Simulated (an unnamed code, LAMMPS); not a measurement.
# Glassy 70SiO2-12CaO-18Li2O (mol %) (95 atoms) in motion, part 2 of 3

How do the atoms of glassy 70SiO2-12CaO-18Li2O (mol %) (95 atoms) move, and what local order do they keep?

unnamed code; Kohn-Sham DFT, PBE, PAW (set soft_2), plane waves.

The cell: 23 Si, 4 Ca, 12 Li and 56 O. The quench rate of 50 K/ps far exceeds what a furnace or splat quench reaches. The starting topology of bonds comes from the classical model. Only the Γ point is sampled, in a cell whose shortest periodic width is 11 Å.

So far. Step 3 (Single point at the start): Neighbours are counted within 2.02 Å (O-Si), 2.52 Å (O-Li), 2.98 Å (O-Ca).

**4. Dynamics at 300 K**

A Langevin thermostat couples each atom to a heat bath, at the price of damped dynamics. The time step is 1.0 fs.

File input.yaml:

```yaml
crystal:
  lattice:
    - [10.69286, 0.0, 0.0]
    - [0.0, 10.69286, 0.0]
    - [0.0, 0.0, 10.69286]
  atoms:
    [... the 95 atom lines of step 3 ...]
kpoints:
  mp_grid: { grid: [1, 1, 1] }
hamiltonian:
  xc: pbe
scf:
  occupations: { method: fixed }
output:
  forces: true
md:
  timestep: 1.0
  n_steps: 346
  ensemble: nvt_langevin
  temperature: 300
  initial_velocities: maxwell_boltzmann
  seed: 9232
```

Launch:

```console
$ dft run input.yaml --threads 4 --pin off --max-ram 8192MiB --backend cpu --events-out ev --progress --plain --runs-dir out
```

Numbers of over 12 decimals in the logs are rounded to 6 here.

Output:

```text
Warning: md: disabling space-group detection — thermal motion breaks the input geometry's symmetry, so no spatial operation reduces the k-mesh or symmetrises the density; time reversal is kept, so that k and −k are solved as one point where they differ and the mesh holds both, and exact exchange and, on two spinor components, a DFT+U term hold to it where the run has them: [...]
[...]
Crystal: 95 atoms, lattice volume = 1222.592 Å³
Basis set: ecut = 420 eV, 23847 PW (Γ), exchange–correlation on 144×144×144 points (8 copies of the dense FFT grid, shifted against one another)
Bands: 347, of which v1, the nominal top of the filled ones, is band 252 counted from 1 (251 counted from 0)
Symmetry: 1 space group operations
k-points: 1
[...]
SCF iter   1: F=—  HF=-56230.324477 eV  |F-HF|=—  |Δ(HF+E_count)|=         —  Δρ=1.97e-3  dr2=5.80e-2  ethr=1.77e-3  ⟨swp⟩=6.0  Hψ=1572  notcnv=0  defer=91
[...]
SCF iter   9: F=-56230.335873 eV  HF=-56230.335873 eV  |F-HF|=6.45e-9  |Δ(HF+E_count)|=   3.05e-8  Δρ=1.04e-6  dr2=1.35e-8  ethr=1.88e-11  ⟨swp⟩=2.0  Hψ=1021  notcnv=0
SCF 1 converged in 9 iterations: F = -56230.335873 eV  dr2 = 1.35e-8
[...]
md step     0: t =     0.00 fs  T =   296.8 K  F+E_penalty+E_count = -56230.33587316 eV  E_kin = 3.645132 eV  (9 SCF iters)
[... from here on, the SCF cycles and remarks between the steps are left out ...]
md step     1: t =     1.00 fs  T =   304.4 K  F+E_penalty+E_count = -56230.34048922 eV  E_kin = 3.737886 eV  (8 SCF iters)
md step     2: t =     2.00 fs  T =   309.6 K  F+E_penalty+E_count = -56230.37004195 eV  E_kin = 3.801809 eV  (8 SCF iters)
md step     3: t =     3.00 fs  T =   312.5 K  F+E_penalty+E_count = -56230.42369292 eV  E_kin = 3.836957 eV  (8 SCF iters)
md step     4: t =     4.00 fs  T =   312.9 K  F+E_penalty+E_count = -56230.50816431 eV  E_kin = 3.841948 eV  (8 SCF iters)
md step     5: t =     5.00 fs  T =   322.4 K  F+E_penalty+E_count = -56230.62216313 eV  E_kin = 3.959375 eV  (6 SCF iters)
md step     6: t =     6.00 fs  T =   331.5 K  F+E_penalty+E_count = -56230.74980496 eV  E_kin = 4.070863 eV  (6 SCF iters)
md step     7: t =     7.00 fs  T =   347.3 K  F+E_penalty+E_count = -56230.88487331 eV  E_kin = 4.265181 eV  (6 SCF iters)
md step     8: t =     8.00 fs  T =   359.2 K  F+E_penalty+E_count = -56231.02258899 eV  E_kin = 4.410827 eV  (6 SCF iters)
md step     9: t =     9.00 fs  T =   362.9 K  F+E_penalty+E_count = -56231.15499412 eV  E_kin = 4.456505 eV  (6 SCF iters)
md step    10: t =    10.00 fs  T =   376.8 K  F+E_penalty+E_count = -56231.27152587 eV  E_kin = 4.626716 eV  (8 SCF iters)
md step    11: t =    11.00 fs  T =   389.1 K  F+E_penalty+E_count = -56231.35819640 eV  E_kin = 4.777705 eV  (6 SCF iters)
md step    12: t =    12.00 fs  T =   389.6 K  F+E_penalty+E_count = -56231.41187762 eV  E_kin = 4.784732 eV  (6 SCF iters)
md step    13: t =    13.00 fs  T =   386.5 K  F+E_penalty+E_count = -56231.43453603 eV  E_kin = 4.745834 eV  (6 SCF iters)
md step    14: t =    14.00 fs  T =   377.0 K  F+E_penalty+E_count = -56231.43252755 eV  E_kin = 4.629752 eV  (6 SCF iters)
md step    15: t =    15.00 fs  T =   377.5 K  F+E_penalty+E_count = -56231.40633991 eV  E_kin = 4.635215 eV  (6 SCF iters)
md step    16: t =    16.00 fs  T =   371.8 K  F+E_penalty+E_count = -56231.35181075 eV  E_kin = 4.565840 eV  (6 SCF iters)
md step    17: t =    17.00 fs  T =   369.3 K  F+E_penalty+E_count = -56231.27277356 eV  E_kin = 4.535097 eV  (6 SCF iters)
md step    18: t =    18.00 fs  T =   356.2 K  F+E_penalty+E_count = -56231.18875978 eV  E_kin = 4.374614 eV  (6 SCF iters)
md step    19: t =    19.00 fs  T =   353.2 K  F+E_penalty+E_count = -56231.11555400 eV  E_kin = 4.336992 eV  (6 SCF iters)
md step    20: t =    20.00 fs  T =   341.1 K  F+E_penalty+E_count = -56231.05905429 eV  E_kin = 4.188045 eV  (8 SCF iters)
md step    21: t =    21.00 fs  T =   339.4 K  F+E_penalty+E_count = -56231.02780149 eV  E_kin = 4.167647 eV  (6 SCF iters)
md step    22: t =    22.00 fs  T =   340.7 K  F+E_penalty+E_count = -56231.02129661 eV  E_kin = 4.183342 eV  (6 SCF iters)
md step    23: t =    23.00 fs  T =   351.0 K  F+E_penalty+E_count = -56231.02972108 eV  E_kin = 4.310646 eV  (6 SCF iters)
[...]
md step   339: t =   339.00 fs  T =   269.1 K  F+E_penalty+E_count = -56231.48210102 eV  E_kin = 3.305007 eV  (6 SCF iters)
md step   340: t =   340.00 fs  T =   271.5 K  F+E_penalty+E_count = -56231.47972714 eV  E_kin = 3.333695 eV  (8 SCF iters)
md step   341: t =   341.00 fs  T =   274.7 K  F+E_penalty+E_count = -56231.49455608 eV  E_kin = 3.373032 eV  (6 SCF iters)
md step   342: t =   342.00 fs  T =   276.8 K  F+E_penalty+E_count = -56231.52788958 eV  E_kin = 3.398747 eV  (6 SCF iters)
md step   343: t =   343.00 fs  T =   279.0 K  F+E_penalty+E_count = -56231.57580448 eV  E_kin = 3.426445 eV  (6 SCF iters)
md step   344: t =   344.00 fs  T =   273.2 K  F+E_penalty+E_count = -56231.62777898 eV  E_kin = 3.355249 eV  (6 SCF iters)
md step   345: t =   345.00 fs  T =   268.2 K  F+E_penalty+E_count = -56231.67182542 eV  E_kin = 3.292933 eV  (6 SCF iters)
md step   346: t =   346.00 fs  T =   265.8 K  F+E_penalty+E_count = -56231.70949150 eV  E_kin = 3.264298 eV  (8 SCF iters)
SCF converged after 8 iterations
Free energy (F): -56231.709492 eV
[...]
Internal energy: -56231.709492 eV  (E = F + TS)
E sigma→0 (E₀):  -56231.709492 eV
Fermi energy:    3.614923 eV
[...]
--- Forces (eV/Å), atoms counted from 1 ---
  atom   1  Si    -0.11463947     0.08593507     1.52517957
  atom   2  Si    -2.52639398    -2.42582568    -0.11607787
  atom   3  Si    -0.77101864    -0.61868328    -0.30285609
  atom   4  Si     0.22599474     0.59297515     0.98385370
  atom   5  Si     1.32529514    -0.61071028    -0.32547670
  atom   6  Si    -0.45368307     1.12268645     0.31137567
  atom   7  Si    -1.88054157    -1.46678076     0.40091037
  atom   8  Si    -1.09962468     1.43897157     1.11447189
  atom   9  Si     1.23499827    -0.02393035    -0.66532363
  atom  10  Si     0.95897600    -0.96484073    -1.33515379
  atom  11  Si    -0.52436395    -2.03861564     0.66292995
  atom  12  Si    -0.67949086    -1.66913094     1.69495063
  atom  13  Si    -0.18052982     0.45078641     0.22826223
  atom  14  Si    -0.60629773     1.37029649    -0.45474756
[...]
atom  94  O      1.05809332     1.44552738     0.59366385
  atom  95  O      0.57239202    -0.63025495    -0.67888296
  max |Σ_I F_I| component: 1.73e-4 eV/Å
--- MD trajectory: 346 steps, t = 0.0 → 346.0 fs ---
  final state: T = 265.8 K   F+E_penalty+E_count = -56231.70949150 eV   E_kin = 3.264298 eV
```

Run time: 36 min. Hardware: 4 threads of Arm Neoverse V2, shared host; peak memory 1.4 GiB; 2.3 h of CPU time.

The program notes that it switched symmetry off.

Rows from the run:

| time (fs) | T (K) | potential (meV/atom) |
| --- | --- | --- |
| 0.0 | 297 | 0.0 |
| 23.0 | 351 | -7.3 |
| 46.0 | 364 | -10.5 |
| 69.0 | 354 | -7.6 |
| 92.0 | 337 | -6.9 |
| 115.0 | 341 | -8.5 |
| 138.0 | 355 | -6.6 |
| 161.0 | 353 | -5.8 |
| 185.0 | 368 | -11.3 |
| 208.0 | 321 | -7.7 |
| 231.0 | 320 | -9.8 |
| 254.0 | 337 | -12.4 |
| 277.0 | 307 | -12.0 |
| 300.0 | 340 | -18.6 |
| 323.0 | 287 | -15.6 |
| 346.0 | 266 | -14.5 |

Mean square displacement from the first frame to the last: Si 0.045 Å², Ca 0.091 Å², Li 0.42 Å², O 0.10 Å².

Mean square displacement against time lag:

| time lag (fs) | Ca (Å²) | Li (Å²) | O (Å²) | Si (Å²) |
| --- | --- | --- | --- | --- |
| 1.0 | 1.8e-5 | 1.4e-4 | 5.1e-5 | 3.0e-5 |
| 8.0 | 0.00114 | 0.00834 | 0.00302 | 0.00173 |
| 15.0 | 0.00387 | 0.0269 | 0.00902 | 0.00497 |
| 22.0 | 0.00792 | 0.0511 | 0.0157 | 0.00814 |
| 29.0 | 0.0130 | 0.0761 | 0.0223 | 0.0105 |
| 36.0 | 0.0188 | 0.0984 | 0.0287 | 0.0125 |
| 44.0 | 0.0261 | 0.118 | 0.0358 | 0.0145 |
| 51.0 | 0.0328 | 0.131 | 0.0408 | 0.0163 |
| 58.0 | 0.0396 | 0.141 | 0.0445 | 0.0178 |
| 65.0 | 0.0465 | 0.149 | 0.0476 | 0.0192 |
| 72.0 | 0.0532 | 0.156 | 0.0509 | 0.0208 |
| 79.0 | 0.0597 | 0.162 | 0.0543 | 0.0224 |
| 87.0 | 0.0667 | 0.167 | 0.0579 | 0.0241 |
| 94.0 | 0.0722 | 0.171 | 0.0607 | 0.0253 |
| 101.0 | 0.0770 | 0.175 | 0.0633 | 0.0266 |
| 108.0 | 0.0812 | 0.179 | 0.0659 | 0.0281 |
| 115.0 | 0.0845 | 0.185 | 0.0682 | 0.0295 |
| 122.0 | 0.0869 | 0.193 | 0.0700 | 0.0304 |
| 130.0 | 0.0884 | 0.206 | 0.0715 | 0.0310 |
| 137.0 | 0.0891 | 0.218 | 0.0726 | 0.0313 |
| 144.0 | 0.0889 | 0.231 | 0.0736 | 0.0315 |
| 151.0 | 0.0878 | 0.241 | 0.0746 | 0.0317 |
| 158.0 | 0.0859 | 0.249 | 0.0755 | 0.0319 |
| 165.0 | 0.0834 | 0.254 | 0.0763 | 0.0321 |
| 173.0 | 0.0800 | 0.257 | 0.0772 | 0.0324 |

Over the second half of 346 fs the temperature averages 323 K, falling from about 340 to 290 K (means over the first and last quarter of that half). From first frame to last Li has the largest mean square displacement, 0.42 Å² at the end; the farthest move is 1.52 Å. The count of bonds goes from 153 in the first frame to 153 in the last, by one set of cutoffs: 7 pairs passed out of them and 7 came within. The run spans 0.35 ps, too short for its means to be equilibrium values.

**5. Distances and neighbours late in the run**

The g(r) is a mean over the second half; what follows it is taken at the last frame.

Bonds before and after, by the cutoffs listed below:

| pair | bonds before | bonds after | mean before (Å) | mean after (Å) | spread before (Å) | spread after (Å) |
| --- | --- | --- | --- | --- | --- | --- |
| O-Si | 92 | 93 | 1.615 | 1.651 | 0.037 | 0.055 |
| O-Li | 39 | 36 | 2.033 | 2.008 | 0.091 | 0.166 |
| O-Ca | 22 | 24 | 2.457 | 2.486 | 0.101 | 0.224 |

Density 2.43 g/cm³, 12.87 Å³ an atom.

Mean of 14 frames. g(r), total and by pair (bins of 0.2 Å):

| r (Å) | total | O-O | O-Si | O-Li | O-Ca | Si-Si | Si-Li |
| --- | --- | --- | --- | --- | --- | --- | --- |
| 1.50 | 0.59 | 0.00 | 2.10 | 0.00 | 0.00 | 0.00 | 0.00 |
| 1.70 | 3.16 | 0.00 | 10.69 | 0.69 | 0.00 | 0.00 | 0.00 |
| 1.90 | 0.54 | 0.00 | 0.09 | 3.46 | 0.00 | 0.00 | 0.00 |
| 2.10 | 0.31 | 0.00 | 0.01 | 1.82 | 0.67 | 0.00 | 0.00 |
| 2.30 | 0.33 | 0.07 | 0.00 | 0.68 | 4.01 | 0.00 | 0.04 |
| 2.50 | 0.71 | 1.45 | 0.00 | 0.60 | 2.17 | 0.00 | 0.16 |
| 2.70 | 1.65 | 4.07 | 0.02 | 0.60 | 0.83 | 0.05 | 1.15 |
| 2.90 | 0.96 | 1.15 | 0.11 | 1.00 | 0.58 | 1.65 | 2.99 |
| 3.10 | 1.08 | 0.89 | 0.36 | 1.02 | 0.28 | 4.04 | 2.91 |
| 3.30 | 0.93 | 0.87 | 0.76 | 0.81 | 0.41 | 1.38 | 1.67 |
| 3.50 | 0.87 | 0.70 | 1.10 | 0.75 | 0.92 | 0.02 | 1.01 |
| 3.70 | 0.95 | 0.72 | 1.25 | 1.13 | 0.78 | 0.12 | 0.81 |
| 3.90 | 1.02 | 0.77 | 1.60 | 0.96 | 0.71 | 0.59 | 0.90 |
| 4.10 | 1.16 | 0.77 | 2.01 | 1.10 | 0.82 | 0.79 | 0.67 |
| 4.30 | 1.13 | 0.75 | 1.60 | 1.35 | 1.29 | 1.33 | 0.74 |
| 4.50 | 1.00 | 0.93 | 0.97 | 1.27 | 1.32 | 1.25 | 0.76 |
| 4.70 | 0.95 | 1.09 | 0.75 | 1.03 | 1.36 | 1.06 | 0.60 |
| 4.90 | 0.98 | 1.31 | 0.68 | 0.76 | 1.45 | 1.03 | 0.61 |
| 5.10 | 1.06 | 1.42 | 0.66 | 0.87 | 1.35 | 1.15 | 0.82 |

Bonds by pair of elements; cutoffs follow the first minimum of g(r), held within bounds set by covalent radii, and pairs that aren't listed don't count as bonded:

| pair A-B | cutoff (Å) | bonds | mean length (Å) | spread (Å) | shortest (Å) | B about A | A about B |
| --- | --- | --- | --- | --- | --- | --- | --- |
| O-Si | 2.16 | 93 | 1.65 | 0.055 | 1.56 | 1.66 | 4.04 |
| O-Li | 2.43 | 36 | 2.01 | 0.166 | 1.73 | 0.643 | 3 |
| O-Ca | 3.12 | 24 | 2.49 | 0.224 | 2.18 | 0.429 | 6 |

How many atoms have how many bonded neighbours:

| element | mean | 2 | 3 | 4 | 5 | 6 |
| --- | --- | --- | --- | --- | --- | --- |
| Ca | 6 | 0 | 0 | 0 | 0 | 4 |
| Li | 3 | 2 | 9 | 0 | 1 | 0 |
| O | 2.73 | 27 | 18 | 10 | 1 | 0 |
| Si | 4.04 | 0 | 0 | 22 | 1 | 0 |

Bond angles, per cent of each kind in bins of 5°:

| angle (°) | O-Si-O | O-Ca-O | Li-O-Si | O-Li-O | Si-O-Si |
| --- | --- | --- | --- | --- | --- |
| 55–60 | 0.0 | 5.0 | 0.0 | 0.0 | 0.0 |
| 60–65 | 0.0 | 3.3 | 0.0 | 0.0 | 0.0 |
| 65–70 | 0.0 | 5.0 | 0.0 | 0.0 | 0.0 |
| 70–75 | 0.0 | 1.7 | 0.0 | 2.6 | 0.0 |
| 75–80 | 0.0 | 16.7 | 0.0 | 5.1 | 0.0 |
| 80–85 | 1.4 | 6.7 | 4.3 | 2.6 | 0.0 |
| 85–90 | 0.7 | 11.7 | 4.3 | 0.0 | 0.0 |
| 90–95 | 2.1 | 0.0 | 10.6 | 10.3 | 0.0 |
| 95–100 | 4.2 | 10.0 | 2.1 | 5.1 | 0.0 |
| 100–105 | 17.6 | 1.7 | 8.5 | 7.7 | 0.0 |
| 105–110 | 31.7 | 0.0 | 12.8 | 7.7 | 0.0 |
| 110–115 | 24.6 | 8.3 | 12.8 | 12.8 | 0.0 |
| 115–120 | 11.3 | 1.7 | 4.3 | 12.8 | 5.4 |
| 120–125 | 2.8 | 3.3 | 8.5 | 5.1 | 13.5 |
| 125–130 | 2.8 | 3.3 | 17.0 | 10.3 | 13.5 |
| 130–135 | 0.0 | 5.0 | 6.4 | 10.3 | 10.8 |
| 135–140 | 0.0 | 3.3 | 6.4 | 0.0 | 10.8 |
| 140–145 | 0.0 | 3.3 | 2.1 | 0.0 | 10.8 |
| 145–150 | 0.0 | 1.7 | 0.0 | 2.6 | 8.1 |
| 150–155 | 0.0 | 1.7 | 0.0 | 0.0 | 8.1 |
| 155–160 | 0.0 | 3.3 | 0.0 | 2.6 | 5.4 |
| 160–165 | 0.0 | 0.0 | 0.0 | 0.0 | 5.4 |
| 165–170 | 0.0 | 3.3 | 0.0 | 2.6 | 5.4 |
| 170–175 | 0.0 | 0.0 | 0.0 | 0.0 | 2.7 |
| 175–180 | 0.7 | 0.0 | 0.0 | 0.0 | 0.0 |

Bond angles (no mean is given where the spread exceeds 20°):

| angle | count | mean (°) | spread (°) |
| --- | --- | --- | --- |
| O-Si-O | 142 | 109 | 9.5 |
| O-Ca-O | 60 | - | - |
| Li-O-Si | 47 | 113 | 16.2 |
| O-Li-O | 39 | - | - |
| Si-O-Si | 37 | 140 | 14.6 |

Oxygen atoms by the number of network formers (Si, P, Ge, B, Al, As, Ga) bound to them:

| network formers bound to O | O atoms | per cent |
| --- | --- | --- |
| 0 | 0 | 0 |
| 1 | 19 | 33.9 |
| 2 | 37 | 66.1 |

Network units: each former by its oxygen neighbours and how many of them bridge to another former:

| former | O neighbours | bridging O | atoms |
| --- | --- | --- | --- |
| Si | 4 | 2 | 3 |
| Si | 4 | 3 | 13 |
| Si | 4 | 4 | 6 |
| Si | 5 | 5 | 1 |

Bond length by coordination (bonds to H left out):

| element | coordination | atoms | mean bond length (Å) |
| --- | --- | --- | --- |
| Li | 2 | 2 | 1.96 |
| Li | 3 | 9 | 2.00 |
| Li | 5 | 1 | 2.10 |
| O | 2 | 27 | 1.67 |
| O | 3 | 18 | 1.91 |
| O | 4 | 10 | 2.05 |
| O | 5 | 1 | 2.04 |
| Si | 4 | 22 | 1.65 |
| Si | 5 | 1 | 1.74 |

Rings of the network by King's shortest-path rule, up to 12 atoms, one path for each pair of neighbours; H, halogens, alkali and alkaline-earth atoms are left out, and the last column divides by all other atoms, bonded or not:

| ring size (atoms) | rings | per network atom |
| --- | --- | --- |
| 8 | 4 | 0.051 |
| 10 | 4 | 0.051 |
| 12 | 6 | 0.076 |

First main peaks of g(r), for some of the pairs, lie near 2.7 Å (O-O), 1.6 Å (O-Si), 1.9 Å (O-Li), 2.3 Å (O-Ca), 3.1 Å (Si-Si) and 3.0 Å (Si-Li). With the cutoffs above, all Ca atoms have 6, 75 % of Li atoms have 3, 48 % of O atoms have 2 and 96 % of Si atoms have 4 bonded neighbours. The O-Si-O angle averages 109° with a spread of 10°. 66 % of the oxygens bridge two formers (Si) and 34 % are non-bridging. The commonest Si unit has 4 oxygens, 3 of them shared with other formers (13 of 23 atoms). Rings of 12 atoms are the most common (43 % of those counted); sizes run from 8 to 12, where the search stops.

(Continued in part 3 of 3.)

[Logs are printed without paths, hosts, clocks, repeated set-up lines and the standing remarks that a program may print on its own settings, such as how far it seeks lower states.]

[Hosts, paths, dates, database ids (printed as entryN), source tags and the programs' standing remarks are cut or masked in the printed files.]
